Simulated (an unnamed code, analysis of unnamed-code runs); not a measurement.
# V_H under the (100) surface of MgH2: energy against depth, part 2 of 3

Question: does neutral V_H prefer the (100) surface of MgH2 or the inside, and by how much? The same defect is put at one site in each of several layers from the top towards the middle of one slab. Model: a cell of 108 host atoms with 1 H taken out.

unnamed code; plane-wave PAW DFT, PBEsol; a slab with vacuum, neutral defects.

So far. Step 2 (The clean slab): On a dense mesh the slab's energy differs by 7 meV an atom, so the sampling is kept; the layers are compared at one sampling, where most of this error should cancel, which was not tested. Step 3 (Does the supercell reconstruct?): Atoms end at most 0.02 Å from the small cell's positions, so the small cell's structure is at least a local minimum.

## 4. The defect, layer by layer

Level of this step: plane-wave PAW DFT, PBEsol, periodic cell with vacuum; relaxation of a neutral defect in a slab (unnamed code).

Each layer's defect is relaxed from random displacements. Layer 1 is shown in full.

The input, layer1_M1.relax/input.yaml:

```yaml
crystal:
  lattice:
    - [0.0, 8.977611, 0.0]
    - [-8.953388, 0.0, 0.0]
    - [0.0, 0.0, 26.0]
  atoms:
    - { symbol: Mg, position: [0.1669797, 0.23565153, 0.28351221] }
    - { symbol: Mg, position: [0.33381989, -0.00362668, 0.37112381] }
[... 1 atom line left out ...]
    - { symbol: Mg, position: [0.33381927, -0.00347862, 0.54319792] }
    - { symbol: Mg, position: [0.16713574, 0.24626191, 0.6292035] }
    - { symbol: Mg, position: [0.33422766, -0.01499678, 0.71675122] }
[... 5 atom lines left out ...]
    - { symbol: H, position: [0.16717292, 0.40190114, 0.57765563] }
[... 2 atom lines left out ...]
    - { symbol: H, position: [0.33379593, 0.34904036, 0.66155056] }
    - { symbol: H, position: [0.16684043, 0.423862, 0.75532257] }
    - { symbol: H, position: [0.33378248, 0.15224303, 0.59483574] }
    - { symbol: H, position: [0.16738293, 0.10472457, 0.68447352] }
[... 3 atom lines left out ...]
    - { symbol: Mg, position: [0.3338511, 0.49633372, 0.54319528] }
    - { symbol: Mg, position: [0.16721331, 0.74618292, 0.6290278] }
    - { symbol: Mg, position: [0.33355826, 0.48560033, 0.71679038] }
[... 5 atom lines left out ...]
    - { symbol: H, position: [0.16715678, 0.90184356, 0.57753347] }
[... 2 atom lines left out ...]
    - { symbol: H, position: [0.33386042, 0.84908179, 0.66136602] }
    - { symbol: H, position: [0.16760517, 0.92235464, 0.75515148] }
    - { symbol: H, position: [0.33392622, 0.65227836, 0.59471786] }
    - { symbol: H, position: [0.16702091, 0.60453498, 0.68417677] }
[... 3 atom lines left out ...]
    - { symbol: Mg, position: [0.66713681, -0.00350465, 0.54320619] }
    - { symbol: Mg, position: [0.500457, 0.24625906, 0.62918625] }
    - { symbol: Mg, position: [0.66756683, -0.01491606, 0.71673523] }
[... 5 atom lines left out ...]
    - { symbol: H, position: [0.50049988, 0.40182167, 0.57761971] }
[... 2 atom lines left out ...]
    - { symbol: H, position: [0.66710107, 0.34913922, 0.66149926] }
    - { symbol: H, position: [0.66712981, 0.15229757, 0.59480671] }
    - { symbol: H, position: [0.50071208, 0.10456024, 0.68438641] }
[... 3 atom lines left out ...]
    - { symbol: Mg, position: [0.66717908, 0.49631991, 0.54319002] }
    - { symbol: Mg, position: [0.50055555, 0.74622313, 0.62907595] }
    - { symbol: Mg, position: [0.66687518, 0.48545425, 0.7168178] }
[... 5 atom lines left out ...]
    - { symbol: H, position: [0.50048403, 0.90189588, 0.57756818] }
[... 1 atom line left out ...]
    - { symbol: H, position: [0.5005173, 0.59159874, 0.50863895] }
    - { symbol: H, position: [0.66726969, 0.84908337, 0.66137178] }
    - { symbol: H, position: [0.50096373, 0.92246241, 0.75514473] }
    - { symbol: H, position: [0.66718646, 0.65218204, 0.59475886] }
    - { symbol: H, position: [0.50035372, 0.60487146, 0.68437911] }
[... 4 atom lines left out ...]
    - { symbol: Mg, position: [0.83378745, 0.24626417, 0.62917837] }
    - { symbol: Mg, position: [1.000889, -0.01496521, 0.71675498] }
[... 5 atom lines left out ...]
    - { symbol: H, position: [0.83385175, 0.40183408, 0.57761918] }
[... 2 atom lines left out ...]
    - { symbol: H, position: [1.00042736, 0.34897168, 0.66156988] }
    - { symbol: H, position: [0.83354734, 0.42330093, 0.75524966] }
    - { symbol: H, position: [1.00050118, 0.15224534, 0.5948357] }
    - { symbol: H, position: [0.83402548, 0.10457967, 0.68437698] }
[... 4 atom lines left out ...]
    - { symbol: Mg, position: [0.83389344, 0.74620479, 0.62905633] }
    - { symbol: Mg, position: [1.00020578, 0.48562232, 0.71677746] }
[... 8 atom lines left out ...]
    - { symbol: H, position: [1.00062606, 0.84908969, 0.66136831] }
    - { symbol: H, position: [0.8342514, 0.92260083, 0.75517227] }
    - { symbol: H, position: [1.00048733, 0.65229524, 0.59470179] }
    - { symbol: H, position: [0.83368662, 0.60482001, 0.68433637] }
basis:
  ecutwfc: 420
  xc_grid: 2
hamiltonian:
  xc: pbesol
kpoints:
  mp_grid: { grid: [1, 1, 1] }
magnetization:
  spin_polarized: true
  initial_magnetization: 1
  spin_locking: { lock_magnetization: hard }
scf:
  occupations: { method: fermi_dirac, width: 0.01 }
  max_iter: 100
output:
  forces: true
relax:
  f_tol: 0.03
  max_steps: 90
  random_displacement: { amplitude: 0.05, seed: 8579 }
```

Run with:

```bash
$ dft run input.yaml --threads 4 --pin off --max-ram 15073MiB --backend cpu --events-out ev --progress --plain --runs-dir out
```

Numbers of over 12 decimals in the logs are rounded to 6 here.

The program printed:

```text
[...]
Crystal: 107 atoms, lattice volume = 2089.881 Å³
Basis set: ecut = 420 eV, 40773 PW (Γ), exchange–correlation on 128×120×360 points (8 copies of the dense FFT grid, shifted against one another)
Bands: 323, of which v1, the nominal top of the filled ones, is band 216 counted from 1 (215 counted from 0)
Symmetry: 1 space group operations
k-points: 1
[...]
Starting moments: Σ|m| = 1 μB on 107 of 107 sites
[...]
SCF iter   1: F=—  HF=-69979.571144 eV  |F-HF|=—  |Δ(HF+E_count)|=         —  Δρ=2.89e-2 (↑2.85e-2 ↓2.89e-2)  dr2=6.84e1  dr2_m=4.16e-2  M=1.000 μB ∫|m|=1.051 μB  β_m=0.30  ethr=3.10e-3  ⟨swp⟩=10.0  Hψ=3266  notcnv=0  defer=106
[...]
spin=Collinear: Resta preconditioning applied to the charge; magnetization (m = ρ↑ − ρ↓) channel mixes plain (no charge-response kernel on spin).
SCF iter   2: F=—  HF=-69965.552577 eV  |F-HF|=—  |Δ(HF+E_count)|=    1.40e1  Δρ=1.87e-2 (↑1.84e-2 ↓1.87e-2)  dr2=2.97e1  dr2_m=2.86e-2  M=1.000 μB ∫|m|=1.046 μB  β_m=0.59  ethr=3.10e-3  ⟨swp⟩=2.0  Hψ=846  notcnv=0  defer=202
[...]
SCF iter   7: F=-69955.456228 eV  HF=-69955.456229 eV  |F-HF|=4.44e-7  |Δ(HF+E_count)|=   8.60e-5  Δρ=7.98e-6 (↑7.98e-6 ↓7.87e-6)  dr2=1.37e-5  dr2_m=5.43e-8  M=1.000 μB ∫|m|=1.046 μB  ethr=5.22e-9  ⟨swp⟩=4.0  Hψ=1655  notcnv=0
SCF 1 converged in 7 iterations: F = -69955.456228 eV  dr2 = 1.37e-5
[...]
relax step   1: F+E_penalty+E_count = -69955.45622841 eV  Δ(F+E_penalty+E_count) = +0.000e0 eV  max|allowed force component| = 6.152e-1 eV/Å  Δτ_max = 0.0000 Å  (7 SCF iters, dr2 threshold 2.25e-5 eV, accepted)
[...]
relax step   2: F+E_penalty+E_count = -69955.76546755 eV  Δ(F+E_penalty+E_count) = -3.092e-1 eV  max|allowed force component| = 7.212e-1 eV/Å  Δτ_max = 0.1917 Å  (6 SCF iters, dr2 threshold 2.37e-5 eV, accepted)
[...]
relax step   4: F+E_penalty+E_count = -69956.09531993 eV  Δ(F+E_penalty+E_count) = -2.664e-6 eV  max|allowed force component| = 2.982e-2 eV/Å  Δτ_max = 0.0000 Å  (4 SCF iters, accepted)
SCF converged after 4 iterations
Magnetization: 1.0000 μB (216.0000 up, 215.0000 down)
Absolute magnetization: 1.0493 μB (∫|ρ↑−ρ↓|, with the PAW one-centre terms)
[...]
Per-site moments (μB) at R_I (Å): [(8.744544351409364e-7, 0.776163), (1.162799053694059e-6, 0.789513), (4.29258014708198e-6, 0.795235), [... 104 left out ...]
Free energy (F): -69956.095320 eV
[...]
Internal energy: -69956.095320 eV  (E = F + TS)
E sigma→0 (E₀):  -69956.095320 eV
Fermi energy:    0.988871 (↑ 1.267926, ↓ -0.261921) eV
[...]
--- Forces (eV/Å), atoms counted from 1 ---
  atom   1  Mg     0.01073426     0.00884014     0.00452231
  atom   2  Mg    -0.00280800    -0.00816814     0.00922281
  [... 12 atoms left out ...]
  atom  15  H      0.00168130     0.00540980    -0.00288946
  atom  16  H      0.02277540     0.01127457    -0.01451542
  [... 7 atoms left out ...]
  atom  24  Mg    -0.02313116     0.01636940     0.02739756
  [... 11 atoms left out ...]
  atom  36  H      0.00755783    -0.00425267    -0.02467230
  [... 4 atoms left out ...]
  atom  41  Mg    -0.00549092     0.00684125     0.01720612
  [... 9 atoms left out ...]
  atom  51  H      0.00302368    -0.00273768     0.00712490
  [... 1 atom left out ...]
  atom  53  H     -0.00673127    -0.00019279     0.00690656
  [... 5 atoms left out ...]
  atom  59  Mg    -0.00528339    -0.01151943     0.00445286
  [... 11 atoms left out ...]
  atom  71  H     -0.00394831     0.00116185    -0.00666186
  [... 15 atoms left out ...]
  atom  87  H      0.02142232     0.00218854    -0.00153205
  [... 20 atoms left out ...]
  max |Σ_I F_I| component: 6.95e-5 eV/Å
--- Relaxed structure (4 steps of the walk, 4 accepted, 0 SCFs on fresh bases) ---
  F+E_penalty+E_count = -69956.09531993 eV   max|allowed force component| = 2.982e-2 eV/Å
  atoms:
    - { symbol: Mg, position: [0.167278, 0.236258, 0.283429] }
    - { symbol: Mg, position: [0.334127, -0.003345, 0.370762] }
    [... 12 atoms left out ...]
    - { symbol: H, position: [0.332815, 0.349694, 0.660818] }
    - { symbol: H, position: [0.167785, 0.422938, 0.755946] }
    [... 7 atoms left out ...]
    - { symbol: Mg, position: [0.330063, 0.486399, 0.715920] }
    [... 11 atoms left out ...]
    - { symbol: H, position: [0.166294, 0.605149, 0.684735] }
    [... 4 atoms left out ...]
    - { symbol: Mg, position: [0.500738, 0.246874, 0.629234] }
    [... 9 atoms left out ...]
    - { symbol: H, position: [0.668712, 0.350092, 0.660576] }
    [... 1 atom left out ...]
    - { symbol: H, position: [0.501004, 0.102951, 0.683674] }
    [... 5 atoms left out ...]
    - { symbol: Mg, position: [0.670983, 0.486975, 0.715825] }
    [... 11 atoms left out ...]
    - { symbol: H, position: [0.500548, 0.601251, 0.685339] }
    [... 15 atoms left out ...]
    - { symbol: H, position: [0.832977, 0.423271, 0.755686] }
    [... 20 atoms left out ...]
```

It took 84 s on 4 threads of Arm Neoverse V1, shared host; peak memory 3.4 GiB.

The steps of the relaxation:

| step | energy less that of the first step (eV) | largest force component (eV/Å) |
| --- | --- | --- |
| 1 | 0.0000 | 0.6152 |
| 2 | -0.3092 | 0.7212 |
| 3 | -0.6391 | 0.0300 |
| 4 | -0.6391 | 0.0298 |

The atoms that moved most (Å, from the sites as typed, ahead of the random displacement, the mean shift of all atoms taken out):

| atom | dx | dy | dz | length |
| --- | --- | --- | --- | --- |
| Mg59 | -0.015 | 0.034 | -0.023 | 0.044 |
| H71 | 0.031 | -0.001 | 0.028 | 0.042 |
| Mg24 | -0.008 | -0.034 | -0.020 | 0.040 |
| H68 | 0.028 | 0.002 | 0.026 | 0.038 |
| H33 | 0.019 | -0.001 | 0.028 | 0.033 |
| H51 | -0.010 | 0.012 | -0.021 | 0.026 |
| H104 | 0.011 | -0.003 | 0.020 | 0.023 |
| H15 | -0.007 | -0.012 | -0.016 | 0.021 |

Neighbours of the ideal centre at the end:

| atom | distance (Å) |
| --- | --- |
| Mg24 | 1.923 |
| Mg59 | 1.931 |
| H71 | 2.418 |
| H15 | 2.952 |
| H51 | 2.962 |
| H16 | 2.984 |
| H87 | 2.988 |
| H53 | 3.417 |

All relaxations:

| layer | depth (Å) | moment (μB) | outcome | structures computed | largest displacement from the input (Å) | time |
| --- | --- | --- | --- | --- | --- | --- |
| 1 | 0.00 | 1 | converged | 4 | 0.04 | 84 s |
| 2 | 1.84 | 1 | converged | 4 | 0.17 | 86 s |
| 3 | 4.17 | 1 | converged | 4 | 0.03 | 86 s |
| 4 | 6.41 | 1 | converged | 4 | 0.03 | 84 s |

The relaxation ends 6.0 meV an atom lower than the displaced start, with a largest force component of 0.030 eV/Å.

(Part 2 of 3 ends here.)

[Logs are printed without paths, hosts, clocks, repeated set-up lines and the standing remarks that a program may print on its own settings, such as how far it seeks lower states.]

[Hosts, paths, dates, database ids (printed as entryN), source tags and the programs' standing remarks are cut or masked in the printed files.]

[Maps of the electrostatic potential energy from the unnamed code leave out the sawtooth potential of an applied field or a dipole correction, so their vacuum need not be flat.]
